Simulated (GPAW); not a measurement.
## CoSi2 (Fm-3m): the Si K absorption edge

Aim: the near-edge shape at the Si K edge of CoSi2 (Fm-3m), and what the core hole does to it.

Calculated with GPAW 26.7.0; X-ray absorption from dipole matrix elements to empty bands, plane-wave PAW PBE.

The database entry behind the starting cell differs from later determinations by our own check (0.1 to 0.3 % short, probably kX units), so it need not match the best structure at ambient conditions.

## 1. Starting point

Symmetry: Fm-3m, No. 225, cubic system. Conventional cell: a = 5.356 Å, b = 5.356 Å, c = 5.356 Å, α = 90.00°, β = 90.00°, γ = 90.00°. Co has 8 Si at 2.32 Å nearest. Nearest to Si lie 4 Co at 2.32 Å. Farther neighbours are not listed.

## 2. The field without a hole

The ground state comes first: it tells whether the system has a gap, which decides how the excited electron is treated.

The input, scf.py:

```python
import numpy as np
from ase import Atoms
from ase.parallel import parprint, paropen
from gpaw import GPAW, PW, FermiDirac, Mixer, MixerDif, setup_paths
from gpaw.test import gen
setup_paths.insert(0, '.')
gen('Si', name='nch1s', xcname='PBE', corehole=(1, 0, 0), write_xml=True)
from gpaw.mpi import world
world.barrier()

atoms = Atoms('CoSi2',
    cell=[[0, 2.678, 2.678],
     [2.678, 0, 2.678],
     [2.678, 2.678, 0]],
    scaled_positions=[[0, 0, 0],
     [0.75, 0.75, 0.75],
     [0.25, 0.25, 0.25]],
    magmoms=[3.0, 0.0, 0.0],
    pbc=True)
atoms.calc = calc = GPAW(legacy_gpaw=True, mode=PW(430, force_complex_dtype=True), xc='PBE', setups={1: 'nch1s'},
    kpts={'size': (8, 8, 8), 'gamma': True}, occupations=FermiDirac(0.05),
    charge=0, mixer=MixerDif(0.05, 8, 50), maxiter=150,
    convergence={'density': 0.0001, 'eigenstates': 1e-6}, txt='scf.txt')
energy = atoms.get_potential_energy() + calc.get_reference_energy()
ef = calc.get_fermi_level()
out = dict(energy=energy, fermi=ef, forces=atoms.get_forces().tolist(), magmoms=atoms.get_magnetic_moments().tolist())
parprint(f'all-electron energy {energy:.4f} eV, Fermi level {ef:.4f} eV')
ev = np.array([[calc.get_eigenvalues(k, s) for k in range(len(calc.get_ibz_k_points()))] for s in range(calc.get_number_of_spins())])
out['homo'], out['lumo'], out['counts'] = ev[ev < ef].max(), ev[ev > ef].min(), sorted(set((ev < ef).sum((0, 2)).tolist()))
out['filled'] = (ev[:, 0] < ef).sum(1).tolist()
import json
with paropen('out.json', 'w') as f:
    json.dump(out, f)
```

Started as:

```bash
$ OMP_NUM_THREADS=1 mpirun -n 4 gpaw python scf.py
```

Numbers of over 12 decimals in the logs are rounded to 6 here.

What it wrote:

```text
Input parameters:
  convergence: {density: 0.0001,
                eigenstates: 1e-06}
  kpts: {gamma: True,
         size: (8, 8, 8)}
  maxiter: 150
  mixer: {backend: pulay,
          beta: 0.05,
          method: difference,
          nmaxold: 8,
          weight: 50}
  mode: {ecut: 430.0,
         force_complex_dtype: True,
         name: pw}
  occupations: {fixmagmom: False,
                name: fermi-dirac,
                width: 0.05}
  setups: {1: nch1s}
  xc: PBE

Initialize ...

[... PAW data sets ...]

Reference energy: -53675.398650  # eV

Spin-polarized calculation.
Initial magnetic moment: 3.000000

[... convergence settings ...]
Symmetries present (total): 24
  [... symmetry matrices ...]

512 k-points: 8 x 8 x 8 Monkhorst-Pack grid + [1/16,1/16,1/16]
29 k-points in the irreducible part of the Brillouin zone
       k-points in crystal coordinates                weights
   0:     0.00000000    0.00000000    0.00000000          1/512
   1:     0.12500000    0.12500000    0.00000000          6/512
   2:     0.12500000    0.12500000    0.12500000          8/512
   3:     0.25000000    0.12500000    0.12500000         12/512
   4:     0.25000000    0.25000000    0.00000000          6/512
   5:     0.25000000    0.25000000    0.12500000         24/512
   6:     0.25000000    0.25000000    0.25000000          8/512
   7:     0.37500000    0.25000000   -0.37500000         24/512
   8:     0.37500000    0.25000000    0.12500000         24/512
   9:     0.37500000    0.25000000    0.25000000         24/512
          ...
  28:     0.50000000    0.50000000    0.50000000          4/512

Wave functions: Plane wave expansion
  Cutoff energy: 430.000 eV
  Number of coefficients (min, max): 749, 791
  Pulay-stress correction: 0.000000 eV/Ang^3 (de/decut=0.000000)
  Using FFTW library
  Wavefunction extrapolation:
    Improved wavefunction reuse through dual PAW basis

Occupation numbers: Fermi-Dirac:
  width: 0.0500  # eV

Eigensolver
   Davidson(niter=2)

Densities:
  Coarse grid: 20*20*20 grid
  Fine grid: 40*40*40 grid
  Total Charge: 0.000000

Density mixing:
  Method: difference
  Backend: pulay
  Linear mixing parameter: 0.05
  old densities: 8
  Width of damping distribution: 1.1
  Damping of long wavelength oscillations: 50

[... Hamiltonian set-up ...]
Number of atoms: 3
Number of atomic orbitals: 17
Number of bands in calculation: 16
Number of valence electrons: 17
Bands to converge: occupied

... initialized

Initializing position-dependent things.

Density initialized from atomic densities
Creating initial wave functions:
  16 bands from LCAO basis set

                    Si

           Si

       Co

Atomic positions and initial magnetic moments

Positions:
   0 Co     0.000000    0.000000    0.000000    ( 0.0000,  0.0000,  3.0000)
   1 Si     4.017000    4.017000    4.017000    ( 0.0000,  0.0000,  0.0000)
   2 Si     1.339000    1.339000    1.339000    ( 0.0000,  0.0000,  0.0000)

Unit cell:
           periodic     x           y           z      points  spacing
  1. axis:    yes    0.000000    2.678000    2.678000    20     0.1546
  2. axis:    yes    2.678000    0.000000    2.678000    20     0.1546
  3. axis:    yes    2.678000    2.678000    0.000000    20     0.1546

  Lengths:   3.787264   3.787264   3.787264
  Angles:   60.000000  60.000000  60.000000

Effective grid spacing dv^(1/3) = 0.1687

iter:   1   -19.524440                   +3.0066
iter:   2   -20.387331   -0.55  -0.97    +1.2504
iter:   3   -20.388174   -0.94  -0.99    +0.1089
iter:   4   -20.373023   -1.85  -1.09    +0.1111
iter:   5   -20.249757   -1.78  -1.18    +0.0332
iter:   6   -20.251504   -3.27  -1.61    +0.0180
iter:   7   -20.255757c  -4.16  -1.61    +0.0052
iter:   8   -20.207188   -2.75  -1.57    +0.0028
iter:   9   -20.207627   -3.85  -2.88    -0.0001
iter:  10   -20.207176c  -4.66  -2.73    +0.0001
iter:  11   -20.206904c  -4.89  -2.82    +0.0001
iter:  12   -20.206900c  -5.50  -3.25    +0.0000
iter:  13   -20.206933c  -5.92  -3.58    -0.0000
iter:  14   -20.206905c  -6.17c -3.58    -0.0000
iter:  15   -20.206906c  -8.03c -4.15c   -0.0000

Converged after 15 iterations.

Dipole moment: (0.000000, 0.000000, 0.000000) |e|*Ang

Total magnetic moment: (0.000000, 0.000000, -0.000003)
Local magnetic moments:
   0 Co ( 0.000000,  0.000000, -0.000003)
   1 Si ( 0.000000,  0.000000,  0.000000)
   2 Si ( 0.000000,  0.000000,  0.000000)

Energy contributions relative to reference atoms: (reference = -53675.398650)

Kinetic:        +18.423303
Potential:      -13.280137
External:        +0.000000
XC:             -25.683745
Entropy (-ST):   -0.008632
Local:           +0.337990
SIC:             +0.000000
--------------------------
Free energy:    -20.211222
Extrapolated:   -20.206906

Spin contamination: 0.000001 electrons
Showing only first 2 kpts
                      Up                     Down
 Kpt  Band  Eigenvalues  Occupancy  Eigenvalues  Occupancy
  0     6     10.41759    0.00000     10.41759    0.00000
  0     7     13.07269    0.00000     13.07268    0.00000
  0     8     13.07269    0.00000     13.07268    0.00000
  0     9     13.07269    0.00000     13.07269    0.00000

  1     6     10.75174    0.00000     10.75174    0.00000
  1     7     11.00081    0.00000     11.00081    0.00000
  1     8     11.00081    0.00000     11.00081    0.00000
  1     9     11.84830    0.00000     11.84830    0.00000

Fermi level: 9.62698

No gap
No difference between direct/indirect transitions

Forces in eV/Ang:
  0 Co    0.00000    0.00000    0.00000
  1 Si   -0.00000    0.00000    0.00000
  2 Si   -0.00000    0.00000   -0.00000
Scalar-relativistic atomic PBE calculation for Si (Silicon, Z=14)
Core hole in 1s state (1s occupation: 2.0)
450 radial gridpoints.
|------------------------------------------------|
|------------------------------------------------|
[... the atom generator's iteration count ...]

Energy contributions:
-------------------------
Kinetic:     +290.505138
XC:           -20.648327
Potential:   -559.674629
-------------------------
Total:       -289.817817

state      eigenvalue         ekin         rmax
-----------------------------------------------
1s^2.0 :   -65.623113    92.786473        0.073
2s^2.0 :    -5.126087    13.134468        0.455
2p^6.0 :    -3.511732    12.248328        0.388
3s^2.0 :    -0.397334     1.579131        1.789
3p^2.0 :    -0.149969     1.007513        2.155
-----------------------------------------------
(units: Bohr and Hartree)

Generating PAW setup
Kinetic energy of the core from tauc = 285.948705
Cutoffs:
rc(s)=2.000
rc(p)=2.000
rc(d)=2.000
rc(vbar)=1.800
rc(comp)=2.000
rc(nct)=2.000

Kinetic energy of the core states: 285.331851
Charge: 0.0
Core electrons: 10.0
Valence electrons: 4.0
Pseudo-core charge: 0.181389
Shape function alpha=2.500
Pseudo-electron charge 4.411452
state    eigenvalue         norm
--------------------------------
3s(2) :    -0.397334     1.109262
*s    :     0.602666
3p(2) :    -0.149969     1.005769
*p    :     0.850031
*d    :     0.000000
--------------------------------

Diagonalizing with gridspacing h=0.050

state   all-electron     PAW
-------------------------------
3s:      -0.397334    -0.397486
3p:      -0.149969    -0.150100
*d:                    0.031888
*f:                    0.068154
-------------------------------
all-electron energy -53695.6056 eV, Fermi level 9.6270 eV
```

Elapsed: 6.6 s, on 4 MPI ranks of Intel Xeon 6975P-C (Granite Rapids), shared host; peak memory 0.21 GiB; 26 s of CPU time.

The mesh shows no gap, so the system is treated as a metal and the core electron is put at the Fermi level (neutral cell).

## 3. Spectrum without a core hole, Si atom 2

This cheap baseline ignores the attraction of the hole: it shows the absorber's empty states as they are in the ground state. The data set with a hole of occupation 0 only carries the core orbital.

The absorber has 4 Co at 2.32 Å and 6 Si at 2.68 Å (10-fold, site symmetry -43m).

The input, xas.py:

```python
import numpy as np
from ase import Atoms
from ase.parallel import parprint, paropen
from gpaw import GPAW, PW, FermiDirac, Mixer, MixerDif, setup_paths
from gpaw.test import gen
setup_paths.insert(0, '.')
gen('Si', name='nch1s', xcname='PBE', corehole=(1, 0, 0), write_xml=True)
from gpaw.mpi import world
world.barrier()

atoms = Atoms('CoSi2',
    cell=[[0, 2.678, 2.678],
     [2.678, 0, 2.678],
     [2.678, 2.678, 0]],
    scaled_positions=[[0, 0, 0],
     [0.75, 0.75, 0.75],
     [0.25, 0.25, 0.25]],
    magmoms=[3.0, 0.0, 0.0],
    pbc=True)
atoms.calc = calc = GPAW(legacy_gpaw=True, mode=PW(430, force_complex_dtype=True), xc='PBE', setups={1: 'nch1s'},
    kpts={'size': (11, 11, 11), 'gamma': True}, occupations=FermiDirac(0.1),
    charge=0, mixer=MixerDif(0.05, 8, 50), maxiter=150,
    convergence={'density': 0.0001, 'eigenstates': 1e-6}, txt='scf.txt')
energy = atoms.get_potential_energy() + calc.get_reference_energy()
ef = calc.get_fermi_level()
out = dict(energy=energy, fermi=ef, forces=atoms.get_forces().tolist(), magmoms=atoms.get_magnetic_moments().tolist())
parprint(f'all-electron energy {energy:.4f} eV, Fermi level {ef:.4f} eV')
ev = np.array([[calc.get_eigenvalues(k, s) for k in range(len(calc.get_ibz_k_points()))] for s in range(calc.get_number_of_spins())])
out['homo'], out['lumo'], out['counts'] = ev[ev < ef].max(), ev[ev > ef].min(), sorted(set((ev < ef).sum((0, 2)).tolist()))
out['filled'] = (ev[:, 0] < ef).sum(1).tolist()

from ase.units import Ha
from gpaw.xas import dipole_matrix_elements
nb = int(calc.get_number_of_electrons() / 2) + 31
top = nb
nscf = calc.fixed_density(kpts={'size': (7, 7, 7), 'gamma': True},
    convergence={'eigenstates': 1.0}, txt='nscf.txt')
nscf.diagonalize_full_hamiltonian(nbands=nb)
cell = atoms.cell.array
ops = [cell.T @ U.T @ np.linalg.inv(cell.T) for U in nscf.wfs.kd.symmetry.op_scc]
E = np.arange(-25, 34, 0.1)
fwhm = np.interp(E, [4, 25], [0.9, 3.5])
Y, X, zero, highest = 0, 0, 1e9, 1e9
for spin in range(nscf.get_number_of_spins()):
    wfs = nscf.wfs
    mine = wfs.bd.get_slice()  # this rank's bands
    A = dipole_matrix_elements(wfs.setups[1])
    eps = np.zeros((wfs.kd.nibzkpts, nb))
    d = np.zeros((3, A.shape[1], wfs.kd.nibzkpts, nb), complex)
    for kpt in wfs.kpt_u:
        if kpt.s == spin and 1 in kpt.P_ani:
            eps[kpt.k, mine] = kpt.eps_n * Ha
            d[:, :, kpt.k, mine] = (kpt.weight * wfs.nspins / 2) ** 0.5 * np.inner(A, kpt.P_ani[1])
    world.sum(eps)
    world.sum(d)
    T = np.einsum('amkn,bmkn->abkn', d, d.conj()).real
    T = sum(np.einsum('ai,ijkn,bj->abkn', R, T, R) for R in ops) / len(ops)
    empty = eps > ef
    zero, highest = min(zero, eps[empty].min()), min(highest, eps[:, top - 1].min())
    lines = [(eps, T, empty)] if spin == 0 else lines + [(eps, T, empty)]
for eps, T, empty in lines:
    f = np.einsum('aakn->akn', T).reshape(3, -1)
    x = eps.ravel() - zero
    w = np.interp(x, E, fwhm) / 2.35482
    g = np.exp(-0.5 * ((E[:, None] - x) / w) ** 2) / (w * (2 * np.pi) ** 0.5)
    Y = Y + (f * empty.ravel()) @ g.T
    X = X + (f * ~empty.ravel()) @ g.T
out.update(E=E.round(2).tolist(), xas=Y.tolist(), xes=X.tolist(), zero=zero, valid=highest - zero, nk=len(eps), nb=nb)
for i in range(0, len(E), 10):
    parprint(f'{E[i]:7.2f}', *(f'{v:10.3e}' for v in Y[:, i]))
import json
with paropen('out.json', 'w') as f:
    json.dump(out, f)
```

Started as:

```bash
$ OMP_NUM_THREADS=1 mpirun -n 4 gpaw python xas.py
```

What it wrote:

```text
Input parameters:
  convergence: {density: 0.0001,
                eigenstates: 1e-06}
  kpts: {gamma: True,
         size: (11, 11, 11)}
  maxiter: 150
  mixer: {backend: pulay,
          beta: 0.05,
          method: difference,
          nmaxold: 8,
          weight: 50}
  mode: {ecut: 430.0,
         force_complex_dtype: True,
         name: pw}
  occupations: {fixmagmom: False,
                name: fermi-dirac,
[...]
3s:      -0.397334    -0.397486
3p:      -0.149969    -0.150100
*d:                    0.031888
*f:                    0.068154
-------------------------------
all-electron energy -53695.6078 eV, Fermi level 9.6656 eV
 -25.00 6.020e-254 6.020e-254 6.020e-254
 -24.00 3.674e-244 3.674e-244 3.674e-244
 -23.00 1.432e-234 1.432e-234 1.432e-234
 -22.00 3.565e-225 3.565e-225 3.565e-225
[...]
32.00  8.976e-06  8.976e-06  8.976e-06
  33.00  9.462e-06  9.462e-06  9.462e-06
[key lines of the parts left out:]
Converged after 15 iterations.
Dipole moment: (-0.000000, -0.000000, -0.000000) |e|*Ang
Free energy:    -20.226403
Fermi level: 9.66555
```

The job ended after 16 s (4 MPI ranks; peak memory 0.3 GiB; 62 s of CPU time).

The Si K spectrum, Si atom 2, no core hole (energy from the lowest empty level; intensity scaled to a mean of 1 over the first 20 eV):

| E (eV) | intensity |
| --- | --- |
| -2.0 | 0.00 |
| -1.0 | 0.00 |
| 0.0 | 0.24 |
| 1.0 | 0.25 |
| 2.0 | 0.56 |
| 3.0 | 0.59 |
| 4.0 | 1.29 |
| 5.0 | 1.31 |
| 6.0 | 1.59 |
| 7.0 | 1.46 |
| 8.0 | 1.45 |
| 9.0 | 1.48 |
| 10.0 | 1.18 |
| 11.0 | 0.84 |
| 12.0 | 0.65 |
| 13.0 | 0.88 |
| 14.0 | 1.05 |
| 15.0 | 0.90 |
| 16.0 | 0.86 |
| 17.0 | 0.98 |
| 18.0 | 0.99 |
| 19.0 | 0.96 |
| 20.0 | 1.00 |
| 21.0 | 0.97 |
| 22.0 | 0.85 |
| 23.0 | 0.75 |
| 24.0 | 0.69 |
| 25.0 | 0.62 |
| 26.0 | 0.54 |
| 27.0 | 0.48 |
| 28.0 | 0.49 |
| 29.0 | 0.55 |
| 30.0 | 0.63 |
| 31.0 | 0.71 |

Main maxima below 24 eV (height): 0.5 eV (0.35), 3.9 eV (1.30), 6.1 eV (1.59), 8.7 eV (1.52), 13.9 eV (1.05), 17.5 eV (1.00) and 20.2 eV (1.01). A K edge sees empty p states on the absorber.

The same matrix elements for filled bands give the Si K emission of Si atom 2 (ground-state approximation; energy from the lowest empty level, largest value 1):

| E (eV) | emission |
| --- | --- |
| -24.00 | 0.00 |
| -23.25 | 0.00 |
| -22.50 | 0.00 |
| -21.75 | 0.00 |
| -21.00 | 0.00 |
| -20.25 | 0.00 |
| -19.50 | 0.00 |
| -18.75 | 0.00 |
| -18.00 | 0.00 |
| -17.25 | 0.00 |
| -16.50 | 0.00 |
| -15.75 | 0.00 |
| -15.00 | 0.00 |
| -14.25 | 0.00 |
| -13.50 | 0.00 |
| -12.75 | 0.00 |
| -12.00 | 0.01 |
| -11.25 | 0.03 |
| -10.50 | 0.04 |
| -9.75 | 0.07 |
| -9.00 | 0.07 |
| -8.25 | 0.10 |
| -7.50 | 0.10 |
| -6.75 | 0.18 |
| -6.00 | 0.27 |
| -5.25 | 0.41 |
| -4.50 | 0.70 |
| -3.75 | 0.98 |
| -3.00 | 0.52 |
| -2.25 | 0.37 |
| -1.50 | 0.31 |
| -0.75 | 0.49 |
| 0.00 | 0.16 |
| 0.75 | 0.00 |
| 1.50 | 0.00 |
| 2.25 | 0.00 |
| 3.00 | 0.00 |

Emission maxima: -3.8 eV (1.00) and -0.8 eV (0.49).

## 4. Supercell without a hole, the energy reference

The photon energy needs a difference of total energies, so the cell and mesh of the coming hole run are first run without a hole.

scf.py: that of step 2 with these lines changed.

```diff
@@ -10,13 +10,28 @@
 
-atoms = Atoms('CoSi2',
-    cell=[[0, 2.678, 2.678],
-     [2.678, 0, 2.678],
-     [2.678, 2.678, 0]],
+atoms = Atoms('Co6Si12',
+    cell=[[-5.356, -2.678, -2.678],
+     [2.678, -5.356, 2.678],
+     [-5.356, 2.678, 2.678]],
     scaled_positions=[[0, 0, 0],
-     [0.75, 0.75, 0.75],
-     [0.25, 0.25, 0.25]],
-    magmoms=[3.0, 0.0, 0.0],
+     [0.5, 0.33333333, 0.16666667],
+     [0, 0.66666667, 0.33333333],
+     [0, 0.33333333, 0.66666667],
+     [0.5, 0, 0.5],
+     [0.5, 0.66666667, 0.83333333],
+     [0.875, 0, 0.375],
+     [0.375, 0.33333333, 0.54166667],
+     [0.875, 0.66666667, 0.70833333],
+     [0.875, 0.33333333, 0.04166667],
+     [0.375, 0, 0.875],
+     [0.375, 0.66666667, 0.20833333],
+     [0.625, 0, 0.125],
+     [0.125, 0.33333333, 0.29166667],
+     [0.625, 0.66666667, 0.45833333],
+     [0.625, 0.33333333, 0.79166667],
+     [0.125, 0, 0.625],
+     [0.125, 0.66666667, 0.95833333]],
+    magmoms=[3.0, 3.0, 3.0, 3.0, 3.0, 3.0, 0.0, 0.0, 0.0, 0.0, 0.0, 0.0, 0.0, 0.0, 0.0, 0.0, 0.0, 0.0],
     pbc=True)
-atoms.calc = calc = GPAW(legacy_gpaw=True, mode=PW(430, force_complex_dtype=True), xc='PBE', setups={1: 'nch1s'},
-    kpts={'size': (8, 8, 8), 'gamma': True}, occupations=FermiDirac(0.05),
+atoms.calc = calc = GPAW(legacy_gpaw=True, mode=PW(430, force_complex_dtype=True), xc='PBE', setups={6: 'nch1s'},
+    kpts={'size': (3, 3, 3), 'gamma': True}, occupations=FermiDirac(0.1),
     charge=0, mixer=MixerDif(0.05, 8, 50), maxiter=150,
```

Started as:

```bash
$ OMP_NUM_THREADS=1 mpirun -n 4 gpaw python scf.py
```

What it wrote:

```text
Input parameters:
  convergence: {density: 0.0001,
                eigenstates: 1e-06}
  kpts: {gamma: True,
         size: (3, 3, 3)}
  maxiter: 150
  mixer: {backend: pulay,
          beta: 0.05,
          method: difference,
          nmaxold: 8,
          weight: 50}
  mode: {ecut: 430.0,
         force_complex_dtype: True,
         name: pw}
  occupations: {fixmagmom: False,
                name: fermi-dirac,
[...]
3s(2) :    -0.397334     1.109262
*s    :     0.602666
3p(2) :    -0.149969     1.005769
*p    :     0.850031
*d    :     0.000000
--------------------------------

Diagonalizing with gridspacing h=0.050

state   all-electron     PAW
-------------------------------
3s:      -0.397334    -0.397486
3p:      -0.149969    -0.150100
*d:                    0.031888
*f:                    0.068154
-------------------------------
all-electron energy -322173.6349 eV, Fermi level 9.7988 eV
[key lines of the parts left out:]
Converged after 15 iterations.
Dipole moment: (0.000000, 0.000000, 0.000000) |e|*Ang
Free energy:   -121.347145
Fermi level: 9.79881
```

Elapsed: 35 s, on 4 MPI ranks; peak memory 0.35 GiB.

Reference energy: -322173.635 eV with the cores included.

(Continued in part 2 of 3.)

[Banner, clock and machine lines of the logs are left out without a mark of their own.]

[Logs are printed without paths, hosts, clocks, repeated set-up lines and the standing remarks that a program may print on its own settings, such as how far it seeks lower states.]

[Hosts, paths, dates, database ids (printed as entryN), source tags and the programs' standing remarks are cut or masked in the printed files.]

[Lists of maxima count a maximum above −3 eV only where it reaches 4 % of the highest in the window and stands out from its surroundings by 2 % of it (1.5 % where it reaches 55 %); shoulders and weaker maxima are passed over, and of the rest the first, up to two pre-edge ones and the few strongest are named.]
